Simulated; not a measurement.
## TlGa (built on the sites of a database entry of NaB): from the cell to its phonons

Aim: the vibrations of TlGa (built on the sites of a database entry of NaB), their spectra, and whether the structure is stable.

Calculated with an electronic-structure code; DFT PBEsol, scalar-relativistic, plane waves, PseudoDojo norm-conserving pseudopotentials.

The structure was built from a prototype and need not be the compound's stable phase.

## Step 1: Set-up

The structure is cubic, space group Fm-3m (No. 225). Conventional cell: a = 5.282 Å, b = 5.282 Å, c = 5.282 Å, α = 90.00°, β = 90.00°, γ = 90.00°. Nearest to Tl lie 6 Ga at 2.64 Å. Ga has 6 Tl at 2.64 Å nearest. Farther neighbours are not listed.

## Step 2: Rough relaxation

The start is far from rest, so a relaxation with loose tolerances brings it close first.

input.yaml

```yaml
crystal:
  lattice:
    - [0.0, 2.64103, 2.64103]
    - [2.64103, 0.0, 2.64103]
    - [2.64103, 2.64103, 0.0]
  atoms:
    - { symbol: Tl, position: [0.0, 0.0, 0.0] }
    - { symbol: Ga, position: [0.5, 0.5, 0.5] }
kpoints:
  mp_grid: { grid: [6, 6, 6] }
hamiltonian:
  xc: pbesol
  pseudopotentials: { kind: nc, accuracy: standard }
scf:
  occupations: { method: gaussian, width: 0.1 }
output:
  forces: true
  stress: true
  eigenvalues: true
relax:
  adjacent_minimum: "off"
  f_tol: 0.05
  max_steps: 80
  cell: { stress_tol: 0.5 }
```

Launch:

```
$ dft run input.yaml --threads 4 --pin off --max-ram 7168MiB --backend cpu --events-out ev --progress --plain --runs-dir out
```

Numbers of over 12 decimals in the logs are rounded to 6 here.

Output:

```text
The last accepted step is kept in <dir> (removed where the run ends without a failure and the disk answers)
Engine: dft, aarch64-unknown-linux-gnu
Pseudopotentials: kind: nc
Pseudopotential: Tl, nc, valence charge 13, recommended cutoff 843.552974 eV (normal), Tl.nc.paw (PseudoDojo's, or run here from an input of PseudoDojo's; its table is named by hamiltonian.pseudopotentials.accuracy)
[...]
--- Relaxed structure (7 steps of the walk, 7 accepted, 2 SCFs on fresh bases) ---
  F+E_penalty+E_count = -3728.67382162 eV   max|allowed force component| = 3.116e-28 eV/Å   (the final SCF, on the basis selected at the relaxed cell)
  cell:  # Å, volume = 49.4878 Å³
    - [0, 2.913998, 2.913998]
    - [2.913998, 0, 2.913998]
    - [2.913998, 2.913998, 0]
  atoms:
    - { symbol: Tl, position: [0, 0, 0] }
    - { symbol: Ga, position: [0.5, 0.5, 0.5] }
[key lines of the parts left out:]
SCF converged after 3 iterations
Free energy (F): -3728.673822 eV
Fermi energy:    9.865147 eV
P = ⅓ Tr σ = 0.1369 GPa (1.369 kbar)
```

Wall time 5.9 s (4 threads of Arm Neoverse V1, shared host); peak memory 0.4 GiB; 22 s of CPU time.

Relaxation path:

```
step  energy less that of the first step (eV)  largest force component (eV/Å)  pressure (GPa)  volume (Å³)
   1                                   0.0000                          0.0000           25.48        36.84
   2                                  -0.5484                          0.0000            7.67        42.50
   3                                  -0.6411                          0.0000            2.52        45.50
   4                                  -0.6468                          0.0000           -1.66        47.73
   5                                  -0.6515                          0.0000            0.05        46.82
  6*                                  -0.7023                          0.0000            2.77        46.82
   7                                  -0.7197                          0.0000            1.24        48.26
   8                                  -0.7243                          0.0000            0.10        49.49
  9*                                  -0.7253                          0.0000            0.14        49.49
```

Relaxation steps marked * repeat the geometry before them on a plane-wave basis chosen anew for their cell, so energy and pressure can jump there.

Forces are held to the 48 operations that the run works with; a distortion that breaks them can't arise in this run.

```
conventional cell, symmetrised  before  after   change
                         a (Å)   5.282  5.828  +10.3 %
                         b (Å)   5.282  5.828  +10.3 %
                         c (Å)   5.282  5.828  +10.3 %
              volume (Å³/atom)   18.42  24.74  +34.3 %
```

The relaxed structure:

```cif
data_structure
_symmetry_space_group_name_H-M 'P 1'
_symmetry_Int_Tables_number 1
_cell_length_a 4.1210
_cell_length_b 4.1210
_cell_length_c 4.1210
_cell_angle_alpha 60.000
_cell_angle_beta 60.000
_cell_angle_gamma 60.000
_cell_volume 49.49
loop_
_atom_site_label
_atom_site_type_symbol
_atom_site_fract_x
_atom_site_fract_y
_atom_site_fract_z
_atom_site_occupancy
Tl1 Tl 0.00000 0.00000 0.00000 1
Ga2 Ga 0.50000 0.50000 0.50000 1
```

Numbers from this step:

| Quantity | Value |
| --- | --- |
| pressure | 0.1369 GPa |
| volume per atom | 24.74 Å³ |
| gap on the k-mesh | 0 eV |

In this step the volume went from 18.42 to 24.74 Å³/atom.

## Step 3: Relaxation

The cell and atoms are relaxed, since residual forces and stress would shift the frequencies.

input.yaml, the sections that differ from step 2:

```yaml
crystal:
  lattice:
    - [0.0, 2.9139980621, 2.9139980621]
    - [2.9139980621, 0.0, 2.9139980621]
    - [2.9139980621, 2.9139980621, 0.0]
  atoms:
    - { symbol: Tl, position: [0.0, 0.0, 0.0] }
    - { symbol: Ga, position: [0.5, 0.5, 0.5] }
kpoints:
  mp_grid: { grid: [12, 12, 12] }
relax:
  adjacent_minimum: "off"
  f_tol: 0.005
  max_steps: 80
  cell: { stress_tol: 0.05 }
# hamiltonian, scf, output: as in step 2
```

Output:

```text
[...]
Crystal: 2 atoms, lattice volume = 49.488 Å³
Basis set: ecut = 1088.45545 eV, 4015 PW (Γ), exchange–correlation on 90×90×90 points (8 copies of the dense FFT grid, shifted against one another)
Bands: 17, of which v1, the nominal top of the filled ones, is band 13 counted from 1 (12 counted from 0)
Symmetry: 48 space group operations
[...]
k-points: 72 of 1728
[...]
k-point 71: bands = [... 9 lower, -1.3102, 4.2860, 5.2102, 7.5421, 7.5421, 14.5619, 15.1520, 18.0836]
--- Relaxed structure (2 steps of the walk, 2 accepted, 1 SCFs on fresh bases) ---
[...]
cell:  # Å, volume = 49.3203 Å³
    - [0, 2.910708, 2.910708]
    - [2.910708, 0, 2.910708]
    - [2.910708, 2.910708, 0]
  atoms:
    - { symbol: Tl, position: [0, 0, 0] }
    - { symbol: Ga, position: [0.5, 0.5, 0.5] }
[key lines of the parts left out:]
SCF converged after 4 iterations
Free energy (F): -3728.695351 eV
Fermi energy:    9.961259 eV
P = ⅓ Tr σ = 0.0134 GPa (0.134 kbar)
```

Elapsed: 8.6 s, on 4 threads; peak memory 0.54 GiB; 33 s of CPU time.

Relaxation path:

```
step  energy less that of the first step (eV)  largest force component (eV/Å)  pressure (GPa)  volume (Å³)
   1                                   0.0000                          0.0000           -0.13        49.49
   2                                  -0.0001                          0.0000            0.02        49.32
  3*                                  -0.0001                          0.0000            0.01        49.32
```

Relaxation steps marked * repeat the geometry before them on a plane-wave basis chosen anew for their cell, so energy and pressure can jump there.

The run keeps the 48 symmetry operations that it works with, so distortions that break them were not tested.

```
conventional cell, symmetrised  before  after  change
                         a (Å)   5.828  5.821  -0.1 %
                         b (Å)   5.828  5.821  -0.1 %
                         c (Å)   5.828  5.821  -0.1 %
              volume (Å³/atom)   24.74  24.66  -0.3 %
```

The relaxed structure:

```
Tl Ga
1.0
     0.00000    2.91071    2.91071
     2.91071    0.00000    2.91071
     2.91071    2.91071    0.00000
Tl Ga
1 1
Direct
  0.00000 0.00000 0.00000
  0.50000 0.50000 0.50000
```

Numbers from this step:

* pressure: 0.01343 GPa
* volume per atom: 24.66 Å³

In this step the volume went from 24.74 to 24.66 Å³/atom.

## Step 4: Relaxing to small forces for the phonons

Phonons need a cell at rest on their own settings, so the relaxation is repeated with tight tolerances on forces and stress on the k mesh and occupations of the first response run.

input.yaml, the sections that differ from step 3:

```yaml
crystal:
  lattice:
    - [0.0, 2.9107075564, 2.9107075564]
    - [2.9107075564, 0.0, 2.9107075564]
    - [2.9107075564, 2.9107075564, 0.0]
  atoms:
    - { symbol: Tl, position: [0.0, 0.0, 0.0] }
    - { symbol: Ga, position: [0.5, 0.5, 0.5] }
scf:
  occupations: { method: methfessel_paxton, width: 0.15 }
relax:
  adjacent_minimum: "off"
  f_tol: 0.001
  max_steps: 60
  cell: { stress_tol: 0.01 }
# kpoints, hamiltonian, output: as in step 3
```

Output:

```text
[...]
Crystal: 2 atoms, lattice volume = 49.320 Å³
Basis set: ecut = 1088.45545 eV, 4015 PW (Γ), exchange–correlation on 90×90×90 points (8 copies of the dense FFT grid, shifted against one another)
Bands: 17, of which v1, the nominal top of the filled ones, is band 13 counted from 1 (12 counted from 0)
Symmetry: 48 space group operations
[...]
k-points: 72 of 1728
[...]
k-point 71: bands = [... 9 lower, -1.3102, 4.2861, 5.2101, 7.5421, 7.5421, 14.5619, 15.1520, 18.0836]
--- Relaxed structure (1 steps of the walk, 1 accepted, 1 SCFs on fresh bases) ---
[...]
cell:  # Å, volume = 49.3203 Å³
    - [0.0, 2.9107075564, 2.9107075564]
    - [2.9107075564, 0.0, 2.9107075564]
    - [2.9107075564, 2.9107075564, 0.0]
  atoms:
    - { symbol: Tl, position: [0.0, 0.0, 0.0] }
    - { symbol: Ga, position: [0.500000, 0.500000, 0.500000] }
[key lines of the parts left out:]
SCF converged after 5 iterations
Free energy (F): -3728.692900 eV
Fermi energy:    9.949531 eV
P = ⅓ Tr σ = -0.0010 GPa (-0.010 kbar)
```

Run time: 6.3 s. Hardware: 4 threads; peak memory 0.53 GiB.

Little changed from the start: no atom moved by 0.005 Å and no cell edge by 0.1 %.

Numbers from this step:

```yaml
pressure: -9.94e-4 GPa
```

The forces vanish by symmetry and the pressure is -0.001 GPa, within the tolerances set. The cell now holds 24.66 Å³/atom.

## Step 5: Linear response at the zone centre

The zone centre comes first: it holds the modes that light can see, as far as symmetry allows. No field response is asked, since the mesh shows no gap.

input.yaml, as its differences from that of step 4:

```diff
@@ -16,9 +16,4 @@
 output:
-  forces: true
-  stress: true
   eigenvalues: true
-relax:
-  adjacent_minimum: "off"
-  f_tol: 0.001
-  max_steps: 60
-  cell: { stress_tol: 0.01 }
+phonons:
+  method: dfpt
```

Output:

```text
[...]
Crystal: 2 atoms, lattice volume = 49.320 Å³
Basis set: ecut = 1088.45545 eV, 4015 PW (Γ), exchange–correlation on 90×90×90 points (8 copies of the dense FFT grid, shifted against one another)
Bands: 17, of which v1, the nominal top of the filled ones, is band 13 counted from 1 (12 counted from 0)
Symmetry: 48 space group operations
k-points: 163 of 1728 (irreducible under 8 space group operations, time reversal used)
[...]
SCF iter   1: F=—  HF=-3728.792785 eV  |F-HF|=—  |Δ(HF+E_count)|=         —  Δρ=2.25e-2  dr2=2.52e-1  ethr=3.10e-3  ⟨swp⟩=5.8  Hψ=13756  notcnv=0
[...]
SCF iter   8: F=-3728.692900 eV  HF=-3728.692900 eV  |F-HF|=3.64e-12  |Δ(HF+E_count)|=  1.85e-10  S|Δr|=    0.00e0  Δρ=2.35e-7  dr2=5.80e-12  ethr=1.00e-12  ⟨swp⟩=7.2  Hψ=17676  notcnv=0
SCF 1 converged in 8 iterations: F = -3728.692900 eV  dr2 = 5.80e-12
DFPT response loops at Γ: preconditioner auto → Kerker (q_TF=auto, 2.452 Å⁻¹) (partly filled bands, converged f_vac=0.000); β = 1.00, the filter's whole step (`scf.mixing.beta` (0.50) is not read by the response loops under this deck's `scf.mixing.preconditioner`; to damp them name `kerker` or `kerker_dos`, under which they read `scf.mixing.beta`, and type it under 1.00, their step now; both keys bind the ground state too); Broyden in place of MSR1
SCF converged after 8 iterations
[...]
Free energy (F): -3728.692900 eV
[...]
Internal energy: -3728.694142 eV  (E = F + TS)
E sigma→0 (E₀):  -3728.693211 eV
Entropy (-TS):   0.001241 eV (0.621 meV/atom)
Fermi energy:    9.949531 eV
[...]
--- Band table (eV; the first three rows and the last of 163) ---
  k-point 0: bands = [... 9 lower, -1.4207, -0.3284, 11.6996, 12.2171, 12.2171, 12.2171, 18.1751, 18.1751]
  k-point 1: bands = [... 9 lower, -1.4286, -0.2313, 10.4600, 12.2377, 12.2377, 13.1980, 17.2663, 17.6692]
  k-point 2: bands = [... 9 lower, -1.4241, 0.0626, 8.8945, 12.3074, 12.3074, 13.9150, 16.5281, 16.7489]
  k-point 162: bands = [... 9 lower, -1.3102, 4.2861, 5.2101, 7.5421, 7.5421, 14.5619, 15.1520, 18.0836]
--- Phonons (Γ-DFPT): 2 representative perturbations + reference, on 163 of 1728 k-points (Σ response iterations 7) ---
  k mesh reduced under 8 symmetry operations, with k and −k counted as one. Each operation leaves every solved perturbation unchanged. A smaller set is not used because it would not reduce the number of displacements times k-points to solve
  ASR residual: 2.294e-4 → 0.000e0 eV/Å²; symmetrization residual: 1.575e-5 eV/Å²
  ASR residual per site (eV/Å²): 2.29e-4 8.12e-5
  Γ frequencies (cm⁻¹): 0.00 0.00 0.00 114.48 114.48 114.48
  non-analytic LO–TO correction: not included (Born effective charges unavailable; polar crystals: no LO–TO splitting at Γ)
```

Elapsed: 34 s, on 4 threads; peak memory 1.6 GiB.

Reading the cycles: dr2 is the Hartree energy of the density residual (eV), the measure of convergence; HF is the Harris–Foulkes estimate of the energy, which meets the free energy F at convergence.

Numbers from this step:

```
sum-rule residual before enforcement                    : 2.29e-4 eV/Å²
point group                                             : m-3m
highest optical mode at the zone centre (no LO-TO term) : 114.5 cm⁻¹
lowest optical zone-centre mode                         : 114.5 cm⁻¹
```

Patterns of degenerate modes are one choice out of their space. The modes at Γ (shares of kinetic energy by element, %):

```
mode  frequency (cm⁻¹)  symmetry  Tl %  Ga %
   1               0.0  acoustic    75    25
   2               0.0  acoustic    75    25
   3               0.0  acoustic    75    25
   4             114.5       T1u    25    75
   5             114.5       T1u    25    75
   6             114.5       T1u    25    75
```

Displacements in mode 6 (114.5 cm⁻¹), the largest set to 1:
```
Tl1  0.00  0.00 -0.34
Ga2  0.00  0.00  1.00
```

Before it was imposed, the acoustic sum rule was missed by 2.3e-4 eV/Å². Small misses are needed for a sound result but don't prove that mesh and cutoff are converged. The lowest optical mode is real, 114 cm⁻¹.

[end of part 1 of 2]

[Logs are printed without paths, hosts, clocks, repeated set-up lines and the standing remarks that a program may print on its own settings, such as how far it seeks lower states.]

[Hosts, paths, dates, database ids (printed as entryN), source tags and the programs' standing remarks are cut or masked in the printed files.]
